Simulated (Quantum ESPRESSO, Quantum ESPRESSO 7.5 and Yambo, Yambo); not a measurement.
# GaN (honeycomb monolayer): bands and cutoff in G0W0 with Yambo

Wanted: a converged G0W0 gap of GaN (honeycomb monolayer), or an estimate of the limit.

Method: PBE and many-body steps on it, plane waves, in Quantum ESPRESSO 7.5 and Yambo 5.3.0.

## (1) Starting point

The cell holds 2 atoms: 1 Ga and 1 N. Cell: a = 3.213 Å, b = 3.213 Å, c = 14.000 Å, α = 90.0°, β = 90.0°, γ = 120.0°. Vacuum lies along c.

As a file:

```cif
data_structure
_symmetry_space_group_name_H-M 'P 1'
_symmetry_Int_Tables_number 1
_cell_length_a 3.2129
_cell_length_b 3.2129
_cell_length_c 14.0000
_cell_angle_alpha 90.000
_cell_angle_beta 90.000
_cell_angle_gamma 120.000
_cell_volume 125.16
loop_
_atom_site_label
_atom_site_type_symbol
_atom_site_fract_x
_atom_site_fract_y
_atom_site_fract_z
_atom_site_occupancy
Ga1 Ga 0.33333 0.66667 0.50004 1
N2 N 0.66667 0.33333 0.49996 1
```

The structure was relaxed with PBE. The runs that relaxed it are not among those shown.

## (2) Empty states on the mesh, 9×9×1 mesh, 175 bands

This step: Quantum ESPRESSO 7.5; DFT, PBE, plane waves, norm-conserving pseudopotentials.

The sums over transitions need many empty states on a uniform mesh; this step solves for them.

Input file pw.in:

```
&control
  calculation = 'nscf'
  prefix = 'x'
  outdir = 'o'
  pseudo_dir = 'pseudo'
/
&system
  ibrav = 0
  nat = 2
  ntyp = 2
  ecutwfc = 72.0
  nbnd = 175
  force_symmorphic = .true.
/
&electrons
  conv_thr = 1e-9
  electron_maxstep = 80
  diago_full_acc = .true.
  diago_thr_init = 5e-6
/
ATOMIC_SPECIES
  Ga 69.723 Ga.upf
  N 14.007 N.upf
CELL_PARAMETERS angstrom
  3.2128946041 -0.0000000000 0.0000000000
  -1.6064473020 2.7824483469 0.0000000000
  0.0000000000 0.0000000000 14.0000000000
ATOMIC_POSITIONS crystal
  Ga 0.3333333333 0.6666666667 0.5000398335
  N 0.6666666667 0.3333333333 0.4999601665
K_POINTS automatic
  9 9 1 0 0 0
```

Launch:

```
OMP_NUM_THREADS=1 mpirun -n 4 pw.x -nk 4 -in pw.in > pw.out
```

Log:

```text
Program PWSCF v.7.5 starts

     This program is part of the open-source Quantum ESPRESSO suite
     for quantum simulation of materials; please cite
         "P. Giannozzi et al., J. Phys.:Condens. Matter 21 395502 (2009);
         "P. Giannozzi et al., J. Phys.:Condens. Matter 29 465901 (2017);
         "P. Giannozzi et al., J. Chem. Phys. 152 154105 (2020);
     in publications or presentations arising from this work. More details at

     Atomic positions and unit cell read from directory:
     o/x.save/

     Message from routine setup:
[...]
35.2539  35.6268  35.8761  36.1072  36.4073  36.8067  37.1951  37.7101
     [... 10 further rows ...]
    65.4858  65.6798  65.7708  65.7918  66.9845  67.1715  67.4409  68.0080
    68.0139  68.3768  68.7288  69.6640  69.9488  70.0659  70.8334

          k = 0.0000 0.3849 0.0000 (  8718 PWs)   bands (ev):

     [... further k-points ...]

     highest occupied, lowest unoccupied level (ev):    -2.4504   -0.2760

     XML data file, pseudopotentials, collected wavefunctions

=------------------------------------------------------------------------------=
   JOB DONE.
=------------------------------------------------------------------------------=
```

Wall time 44 s (4 MPI ranks of Arm Neoverse V1, shared host); peak memory 0.74 GiB.

This step gave:

| Property | Result |
| --- | --- |
| gap | 2.174 eV |
| k of the valence top | 0.3333, 0.3333, 0 |
| k of the conduction bottom | 0, 0, 0 |
| least direct gap | 2.507 eV |
| k points computed | 12 |
| lowest point of the top converged band, above the valence top | 70.5696 eV |

On this mesh the gap is 2.174 eV.

The density comes from a self-consistent run that is not shown.

## (3) Conversion and set-up

This step: Yambo 5.3.0; conversion and set-up on PBE, plane waves, norm-conserving pseudopotentials.

The states are converted to the many-body program's format and the q mesh is built.

Launch:

```
(cd o/x.save; p2y > p2y.log; mv SAVE ../..); yambo > setup.log
```

Log:

```text
 Yambo, version 5.3.0

 [02] CORE Variables Setup
 =========================

  [02.01] Unit cells
  ==================

  Cell kind             :  HCP
  Atoms in the cell     :  Ga  N
  number of Ga atoms    :  1
  number of N  atoms    :  1

  List of atomic masses
  Mass of Ga    :  69.72300
  Mass of N     :  14.00700

  List of atomic coordinates    : [cc]
  Ga1       : -0.24058E-09   3.5054       13.229      order 1
  N1       :   3.03575   1.75269  13.22703  order 2

  Alat factors          :   6.07149   5.25807  26.45617 [a.u.]
  Direct lattice volume :  844.5945 [a.u.]
[...]
K/Q-points units:
 rlu = crystal or reduced units; cc = cartesian coordinates; iku = interal k-units

 Q [ 1]         [rlu]:  0.000000  0.000000  0.000000
 Q [ 2]         [rlu]:  0.59999E-17  0.11111       0.0000
 Q [ 3]         [rlu]:  0.12000E-16  0.22222       0.0000
[...]
Q [ 8]         [rlu]:  0.111111  0.333333  0.000000
 Q [ 9]         [rlu]:  0.111111  0.444444  0.000000
 Q [10]         [rlu]:  0.222222  0.222222  0.000000
 Q [11]         [rlu]:  0.222222  0.333333  0.000000
 Q [12]         [rlu]:  0.333333  0.333333  0.000000

  [03.01] X indexes
  =================

   [03.01.01] Sigma indexes
   ========================

 [06] Game Over & Game summary
```

## (4) 43 bands, 95.2 eV

G0W0 replaces the xc potential by the self-energy, built once from these orbitals. Only a window of levels is corrected, while the sums run over the empty bands that the input names.

This step: G0W0 on PBE, plane waves, norm-conserving pseudopotentials.

Input file gw1.in:

```
HF_and_locXC
gw0
dyson
ppa
em1d
rim_cut
rim_w
RandQpts= 3000000
RandGvec= 100 RL
CUTGeo= "slab z"
RandGvecW= 9 RL
EXXRLvcs= 72 Ry
VXCRLvcs= 288 Ry
Chimod= "HARTREE"
% BndsRnXp
 1 | 43 |
%
NGsBlkXp= 7 Ry
% LongDrXp
 1 | 1 | 0 |
%
% GbndRnge
 1 | 43 |
%
DysSolver= "n"
ExtendOut
PPAPntXp= 27.21138 eV
% QPkrange
 12 | 12 | 8 | 11 |
 1 | 1 | 8 | 11 |
%
```

Launch:

```
OMP_NUM_THREADS=1 mpirun -n 4 yambo -F gw1.in -J gw1 -C gw1 > gw1.log
```

Log:

```text
 Yambo, version 5.3.0

 [02] CORE Variables Setup
 =========================

  [... cell, symmetries and grids as in the set-up ...]

  [02.05] Energies & Occupations
  ==============================

  [X] === General ===
  [X] Electronic Temperature                        :  0.000000  0.000000 [eV K]
  [X] Bosonic    Temperature                        :  0.000000  0.000000 [eV K]
  [X] Finite Temperature mode                       : no
  [X] El. density                                   :  0.14382E+24 [cm-3]
  [X] Fermi Level                                   : -2.450356 [eV]

  [X] === Gaps and Widths ===
  [X] Conduction Band Min                           :  2.174319 [eV]
  [X] Valence Band Max                              :  0.000000 [eV]
  [X] Filled Bands                                  :   9
  [X] Empty Bands                                   :   10  175
  [X] Direct Gap                                    :  2.507052 [eV]
  [X] Direct Gap localized at k                     :  1
  [X] Indirect Gap                                  :  2.174319 [eV]
  [X] Indirect Gap between kpts                     :  12   1
  [X] Last valence band width                       :  1.345545 [eV]
  [X] 1st conduction band width                     :  3.094321 [eV]

 [03] Transferred momenta grid and indexing
 ==========================================

 IBZ Q-points                                      :  12
 BZ  Q-points                                      :   81

 K/Q-points units:
 rlu = crystal or reduced units; cc = cartesian coordinates; iku = interal k-units

 Q [ 1]         [rlu]:  0.000000  0.000000  0.000000
 Q [ 2]         [rlu]:  0.59999E-17  0.11111       0.0000
 Q [ 3]         [rlu]:  0.12000E-16  0.22222       0.0000
 Q [ 4]         [rlu]:  0.18000E-16  0.33333       0.0000
 Q [ 5]         [rlu]:  0.24000E-16  0.44444       0.0000
 Q [ 6]         [rlu]:  0.111111  0.111111  0.000000
 Q [ 7]         [rlu]:  0.111111  0.222222  0.000000
 Q [ 8]         [rlu]:  0.111111  0.333333  0.000000
 Q [ 9]         [rlu]:  0.111111  0.444444  0.000000
 Q [10]         [rlu]:  0.222222  0.222222  0.000000
 Q [11]         [rlu]:  0.222222  0.333333  0.000000
 Q [12]         [rlu]:  0.333333  0.333333  0.000000

 [04] Coloumb potential Random Integration (RIM)
 ===============================================

 Performing RIM of v_slab

  [04.01] RIM initialization
  ==========================

  * Diagonal components only detected *

  8 x (sBL volume)        :  0.029007 [a.u.]
  sBZ random points       :  3000000
  Points outside the sBZ  :  24001124
  RL volume               :  0.293692 [a.u.]
  Integrated volume       :  0.293678 [a.u.]

  [04.02] RIM integrals
  =====================

  Gamma point sphere radius             :  0.031176 [a.u.]
  Points outside the sphere             :  2398760
  [Int_sBZ(q=0) 1/q^2]*(Vol_sBZ)^(-1/3) =:  7.241949
                                 should be <:  7.795600

  Summary of Coulomb integrals for non-metallic bands |Q|[au] RIM/Bare

  Q [1] 0.100000E-4 0.928979 * Q [2] 0.132773 0.898647
  Q [6] 0.229970 0.987339 * Q [3] 0.265547 0.998666
  Q [7] 0.351286 1.008532 * Q [4] 0.398320 1.009451
  Q [10] 0.459941 1.008860 * Q [8] 0.478722 1.008580
  Q [5] 0.531094 1.007625 * Q [11] 0.578746 1.006673
  Q [9] 0.608445 1.006172 * Q [12] 0.689911 1.004908
  Non-periodic chartesian directions : none
  Optical renormalization            :  26.45617 [au]
  Polarizability dimension           : length

 [05] Coloumb potential CutOffslab
 =================================

 Cut directionsZ
 Slab Cutoff:Z
 Symmetry test passed : yes

 [06] Dipoles
 ============

  [06.01] Setup: observables and procedures
  =========================================

 [07] Dynamic Dielectric Matrix (PPA)
 ====================================

 [WR./gw1//ndb.pp]---------------------------------------------------------------
  Brillouin Zone Q/K grids (IBZ/BZ)                :   12   81   12   81
  RL vectors                                       :  10775 [WF]
[...]
<9|nlXC|9> = -21.35127  0.16284E-16 <9|lXC|9> = -18.32469  0.47204E-16
 <10|nlXC|10> = -7.242972  0.13779E-17 <10|lXC|10> = -10.91415  0.38040E-25
 <11|nlXC|11> = -2.492757  0.79841E-18 <11|lXC|11> = -4.732583 -0.11801E-16

  Corrections @ K [12] :  [eV]
 <8|nlXC|8> = -19.52848  0.89295E-17 <8|lXC|8> = -14.36821  0.94408E-16
 <9|nlXC|9> = -19.69369  0.20281E-16 <9|lXC|9> = -16.05736  0.31454E-30
 <10|nlXC|10> = -4.893069 -0.14871E-17 <10|lXC|10> = -8.607072  0.18882E-15
 <11|nlXC|11> = -7.886081  0.78490E-18 <11|lXC|11> = -13.80976 -0.39522E-28

  [08.01] Hartree-Fock occupations report
  =======================================

  [Hartree-Fock] === General ===
  [Hartree-Fock] Electronic Temperature             :  0.000000  0.000000 [eV K]
  [Hartree-Fock] Bosonic    Temperature             :  0.000000  0.000000 [eV K]
  [Hartree-Fock] Finite Temperature mode            : no
  [Hartree-Fock] El. density                        :  0.14382E+24 [cm-3]
  [Hartree-Fock] Fermi Level                        : -2.450356 [eV]

  [Hartree-Fock] === Gaps and Widths ===
  [Hartree-Fock] Conduction Band Min                :  2.884319 [eV]
  [Hartree-Fock] Valence Band Max                   : -0.183594 [eV]
  [Hartree-Fock] Filled Bands                       :   9
  [Hartree-Fock] Empty Bands                        :   10  175
  [Hartree-Fock] Direct Gap                         :  3.458548 [eV]
  [Hartree-Fock] Direct Gap localized at k          :  2
  [Hartree-Fock] Indirect Gap                       :  3.067913 [eV]
  [Hartree-Fock] Indirect Gap between kpts          :  11   2
  [Hartree-Fock] Last valence band width            :  3.452742 [eV]
  [Hartree-Fock] 1st conduction band width          :  5.915376 [eV]

 [09] Dyson equation: Newton solver
 ==================================

  [09.01] RIM-W interpolation
  ===========================

  [WARNING] RIM-W works only for 2D semiconductors with slab cutoff
  Found compatible q grid: 2D
  q_min[ 1 ]:  0.11111      0.61519E-11   0.0000     [rlu]
   0.111111  0.055556  0.000000 [iku]
  q_min[ 2 ]:  0.59999E-17  0.11111       0.0000     [rlu]
   0.59999E-17  0.11111       0.0000     [iku]
  G-vectors :   9
  G-vectors loaded:   61
  Number of interpolated frequencies:  2

  Evaluating coefficients q = 0
  Evaluating coefficients q = 0

  [09.02] RIM-W integrals
  =======================

  8 x (sBL volume)        :  0.029007 [a.u.]
  sBZ random points       :  3000000
  Points outside the sBZ  :  24001124
  RL volume               :  0.293692 [a.u.]
  Integrated volume       :  0.293678 [a.u.]

  [09.03] RIM integrals
  =====================

  Comparison between head Wc = W - v averages: < Wc > [au] RIM-W/RIM

   < -Wc [Q = 1] > 0.127980E-1 0.878549E-5 * < -Wc [Q = 2] > 0.003421 0.003315
   < -Wc [Q = 3] > 0.731313E-3 0.719621E-3 * < -Wc [Q = 4] > 0.255383E-3 0.252480E-3
   < -Wc [Q = 5] > 0.114884E-3 0.113981E-3 * < -Wc [Q = 6] > 0.001040 0.001021
   < -Wc [Q = 7] > 0.359240E-3 0.355027E-3 * < -Wc [Q = 8] > 0.155277E-3 0.154061E-3
   < -Wc [Q = 9] > 0.783105E-4 0.778844E-4 * < -Wc [Q = 10] > 0.174917E-3 0.173639E-3
   < -Wc [Q = 11] > 0.919840E-4 0.915500E-4 * < -Wc [Q = 12] > 0.554033E-4 0.552451E-4

  Comparison between head Wc = W - v averages: < Wc > [au] RIM-W/RIM

   < -Wc [G = 1,G`=0] > 0.127980E-1 0.878549E-5 * < -Wc [G = 2,G`=0] >-0.962022E-3  0.00000
   < -Wc [G = 3,G`=0] >-0.962022E-3  0.00000 * < -Wc [G = 4,G`=0] > 0.562648E-4  0.00000
   < -Wc [G = 5,G`=0] > 0.562648E-4  0.00000 * < -Wc [G = 6,G`=0] >-0.334552E-4  0.00000
   < -Wc [G = 7,G`=0] >-0.334552E-4  0.00000 * < -Wc [G = 8,G`=0] > 0.124673E-5  0.00000
   < -Wc [G = 9,G`=0] > 0.124673E-5  0.00000

 [10] G0W0 (W PPA)
 =================

 [  GW  ] Bands range     :    1   43
 [GW/PPA] G damping       :  0.100000 [eV]

 QP @ state[ 1 ] K range:  1  1
 QP @ state[ 1 ] b range:   8  11
 QP @ state[ 2 ] K range:  12  12
 QP @ state[ 2 ] b range:   8  11

  Sc/G bands                                       :    1   43
  Sc/G damping                                     :  0.100000 ev
  Sc bands terminator                              : no
  Sx RL components                                 :   8789

  QP @ state[ 1 ] K range                          :  1  1
  QP @ state[ 1 ] b range                          :   8  11
  QP @ state[ 2 ] K range                          :  12  12
  QP @ state[ 2 ] b range                          :   8  11
  GF energies kind                                 : Perdew, Burke & Ernzerhof(X)+Perdew, Burke & Ernzerhof(C)
  GF WF`s kind                                     : Perdew, Burke & Ernzerhof(X)+Perdew, Burke & Ernzerhof(C)
  Xs energies kind                                 : Perdew, Burke & Ernzerhof(X)+Perdew, Burke & Ernzerhof(C)
  Xs WF`s kind                                     : Perdew, Burke & Ernzerhof(X)+Perdew, Burke & Ernzerhof(C)

 [14] Game Over & Game summary
```

Numbers from this step:

- G0W0 gap on the points computed: 3.877 eV
- starting gap on the mesh: 2.174 eV
- k of the valence top: 0.3333, 0.3333, 0
- k of the conduction bottom: 0, 0, 0
- least direct G0W0 gap on the computed points: 3.896 eV
- Z at the valence top: 0.7732
- Z at the conduction bottom: 0.8323

The gap on the mesh goes from 2.17 eV to 3.88 eV, a correction of +1.70 eV.

(Continued in part 2 of 2.)

[Paths, hosts, dates, memory and timing lines, banners, echoed tables and standing remarks are left out of the program output.]

[Logs are printed without paths, hosts, clocks, repeated set-up lines and the standing remarks that a program may print on its own settings, such as how far it seeks lower states.]

[Runs of the session that timed out or met a known fault of the program may be left out.]

[Hosts, paths, dates, database ids (printed as entryN), source tags and the programs' standing remarks are cut or masked in the printed files.]
